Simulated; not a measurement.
# TiS2 (1H sheet): how robust is the cRPA U?, part 2 of 2

Wanted: the sensitivity and cost of U and J for TiS2 (1H sheet).

Constrained RPA on PBE, plane waves, PAW.

So far. Step 4 (Changed: 3×3×1 mesh): On the Ti d shell, screening brings the on-site interaction from 12.6 eV down to U = 2.35 eV. Step 5 (Changed: smooth pair densities): On the Ti d shell, screening brings the on-site interaction from 12.5 eV down to U = 2.46 eV.

### Step 7. Changed: sums without a band count

input.yaml reads:

```yaml
crystal:
  lattice:
    - [-2.89430591, 1.6710283, 0.0]
    - [0.0, -3.34205659, 0.0]
    - [0.0, 0.0, 30.0017365]
  atoms:
    - { symbol: Ti, position: [0.0, 0.0, 0.3131624804] }
    - { symbol: S, position: [0.3333333333, 0.6666666667, 0.363427911] }
    - { symbol: S, position: [0.3333333333, 0.6666666667, 0.2628970498] }
  periodic: [true, true, false]
kpoints:
  mp_grid: { grid: [12, 12, 1] }
hamiltonian:
  xc: pbe
scf:
  occupations: { method: gaussian, width: 0.08 }
  n_extra_bands: 19
  max_iter: 150
  lower_state_search: "off"
output:
  crpa:
    kmesh: [6, 6, 1]
    target_bands: [c1, c5]
    projections: [{ species: Ti, l: d, shell: 3 }]
    accuracy: sum_over_states
```

The run is started by

```
dft run input.yaml --threads 4 --pin off --max-ram 14745MiB --backend cpu --events-out ev --progress --plain --runs-dir out
```

Numbers of over 12 decimals in the logs are rounded to 6 here.

Output:

```text
Error: 2 input errors — fix all and re-run
  1. invalid value for `output.crpa.n_empty_bands`: is left out, and the sums over bands alone (accuracy: sum_over_states under output.crpa) have no default for it, since their result follows it; type one, or take accuracy: low, medium or high under output.crpa
  2. invalid value for `output.crpa.ecut_chi`: is left out, and the sums over bands alone (accuracy: sum_over_states under output.crpa) have no default for it, since their result follows it; type one, or take accuracy: low, medium or high under output.crpa
```

Wall time 0.06 s (4 threads of Arm Neoverse V1, shared host); peak memory 0.077 GiB.

The program refused the input before any cycle.

The program's message: “Error: 2 input errors — fix all and re-run”

The fault put into this input: sums without a band count.

### Step 8. Changed: potentials

This step: constrained RPA on PBE, plane waves, norm-conserving pseudopotentials.

input.yaml, as its differences from that of step 7:

```diff
@@ -14,2 +14,3 @@
   xc: pbe
+  pseudopotentials: { kind: nc }
 scf:
@@ -24,2 +25 @@
     projections: [{ species: Ti, l: d, shell: 3 }]
-    accuracy: sum_over_states
```

Output:

```text
[...]
Crystal: 3 atoms, lattice volume = 290.205 Å³
Basis set: ecut = 1155 eV, 25931 PW (Γ)
Bands: 31, of which v1, the nominal top of the filled ones, is band 12 counted from 1 (11 counted from 0)
Symmetry: 12 space group operations
[...]
k-points: 19 of 144 (time reversal used)
[...]
χ-basis size per q: N_G = 1019..1059
[...]
screened: U = 2.4543 eV, U' = 1.8800 eV, J = 0.2680 eV
      screened d-shell averages: U_bar = F0 = 1.9948 eV, J_bar = 0.3829 eV
      screened, to within: U = 6.0e-3 eV, U' = 6.0e-3 eV, J = 5.1e-4 eV
      screened d-shell averages, to within: U_bar = 5.1e-3 eV, J_bar = 7.4e-4 eV
      bare: V = 12.5311 eV, V' = 11.6679 eV, J = 0.3974 eV
      bare d-shell averages: V_bar = F0 = 11.8405 eV, J_bar = 0.5700 eV
[...]
[key lines of the parts left out:]
SCF converged after 10 iterations
Free energy (F): -2220.639936 eV
Fermi energy:    -6.409402 eV
```

Wall time 10 min (4 threads); peak memory 6.1 GiB.

This step gave:

* U: 2.454 eV
* U prime (inter-orbital): 1.880 eV
* J: 0.2680 eV
* bare V: 12.53 eV
* bare J: 0.3974 eV
* stated bound on U: 0.005976 eV
* U over bare V: 0.1959
* electrons in the window: 0
* head of the constrained inverse dielectric matrix: 0.4974
* least eigenvalue of the projection's overlap: 0.4641
* target functions: 5
* bands in the sums: 34
* width of the target bands: 3.712 eV
* weight of the projected orbitals in the window: 0.6859

On the Ti d shell, screening brings the on-site interaction from 12.5 eV down to U = 2.45 eV.

### Step 9. Changed: potentials

This step: constrained RPA on PBE, plane waves, PAW.

input.yaml, as its differences from that of step 8:

```diff
@@ -14,3 +14,3 @@
   xc: pbe
-  pseudopotentials: { kind: nc }
+  pseudopotentials: { kind: paw, source: dft }
 scf:
```

Output:

```text
Ti: projections on atomic orbitals take those of the free atom [Ne] 3s2 3p6 3d2 4s2, of charge +0.00 (hamiltonian.pseudopotentials.projection_atoms); the dataset's partial waves leave at most 3.9e-6 of an orbital's norm unspanned inside its sphere
[...]
Crystal: 3 atoms, lattice volume = 290.205 Å³
Basis set: ecut = 740 eV, 13375 PW (Γ)
[...]
χ-basis size per q: N_G = 1019..1059
[...]
screened: U = 2.4529 eV, U' = 1.8780 eV, J = 0.2683 eV
      screened d-shell averages: U_bar = F0 = 1.9930 eV, J_bar = 0.3833 eV
      screened, to within: U = 4.9e-3 eV, U' = 4.9e-3 eV, J = 4.1e-4 eV
      screened d-shell averages, to within: U_bar = 4.2e-3 eV, J_bar = 6.0e-4 eV
      bare: V = 12.5329 eV, V' = 11.6696 eV, J = 0.3974 eV
      bare d-shell averages: V_bar = F0 = 11.8423 eV, J_bar = 0.5700 eV
[...]
[key lines of the parts left out:]
SCF converged after 12 iterations
Free energy (F): -4307.260978 eV
Fermi energy:    -6.408603 eV
```

Wall time 7.8 min (4 threads); peak memory 3.2 GiB; 30 min of CPU time.

This step gave:

```yaml
u: 2.453 eV
u_prime_inter_orbital: 1.878 eV
j: 0.2683 eV
bare_v: 12.53 eV
bare_j: 0.3974 eV
stated_bound_on_u: 0.004891 eV
u_over_bare_v: 0.1957
electrons_in_the_window: 0
head_of_the_constrained_inverse_dielectric_matrix: 0.4972
least_eigenvalue_of_the_projection_s_overlap: 0.4639
target_functions: 5
bands_in_the_sums: 34
width_of_the_target_bands: 3.700 eV
weight_of_the_projected_orbitals_in_the_window: 0.6854
```

On the Ti d shell, screening brings the on-site interaction from 12.5 eV down to U = 2.45 eV.

### Step 10. Side by side

Times are wall times on 4 threads of Arm Neoverse V1, shared host, good to a factor of about two.

```tsv
run	bare V (eV)	U (eV)	J (eV)	bound on U (eV)	width (eV)	time
target window	12.53	2.454	0.269	0.0042	3.70	2.3 min
9×9×1 mesh	12.51	2.484	0.268	0.0043	3.70	7.6 min
3×3×1 mesh	12.60	2.350	0.263	0.0045	3.70	46 s
smooth pair densities	12.53	2.463	0.274	0.0044	3.70	2.2 min
potentials	12.53	2.454	0.268	0.0060	3.71	10 min
potentials	12.53	2.453	0.268	0.0049	3.70	7.8 min
```

### Step 11. Results

| Quantity | Value |
| --- | --- |
| target window | U 2.45 eV, J 0.27 eV |
| 9×9×1 mesh | U 2.48 eV, J 0.27 eV |
| 3×3×1 mesh | U 2.35 eV, J 0.26 eV |
| smooth pair densities | U 2.46 eV, J 0.27 eV |
| potentials | U 2.45 eV, J 0.27 eV |
| potentials | U 2.45 eV, J 0.27 eV |

9×9×1 mesh moves U by +0.03 eV at 3.3 times the time. 3×3×1 mesh moves U by −0.10 eV at 0.33 times the time. Smooth pair densities moves U by +0.01 eV. Potentials moves U by +0.0002 eV (within the solver's bounds, for the mean over orbitals) at 4.3 times the time. Potentials moves U by −0.001 eV (within the solver's bounds, for the mean over orbitals) at 3.3 times the time. The printed bound covers the solver alone, not the mesh. The parent state is non-magnetic and the interaction static (zero frequency); U depends on the window and the orbitals, so it belongs to this model alone.

[Paths, hosts, dates, memory and timing lines, banners, echoed tables and standing remarks are left out of the program output.]

[Logs are printed without paths, hosts, clocks, repeated set-up lines and the standing remarks that a program may print on its own settings, such as how far it seeks lower states.]

[Runs of the session that timed out or met a known fault of the program may be left out.]

[Hosts, paths, dates, database ids (printed as entryN), source tags and the programs' standing remarks are cut or masked in the printed files.]
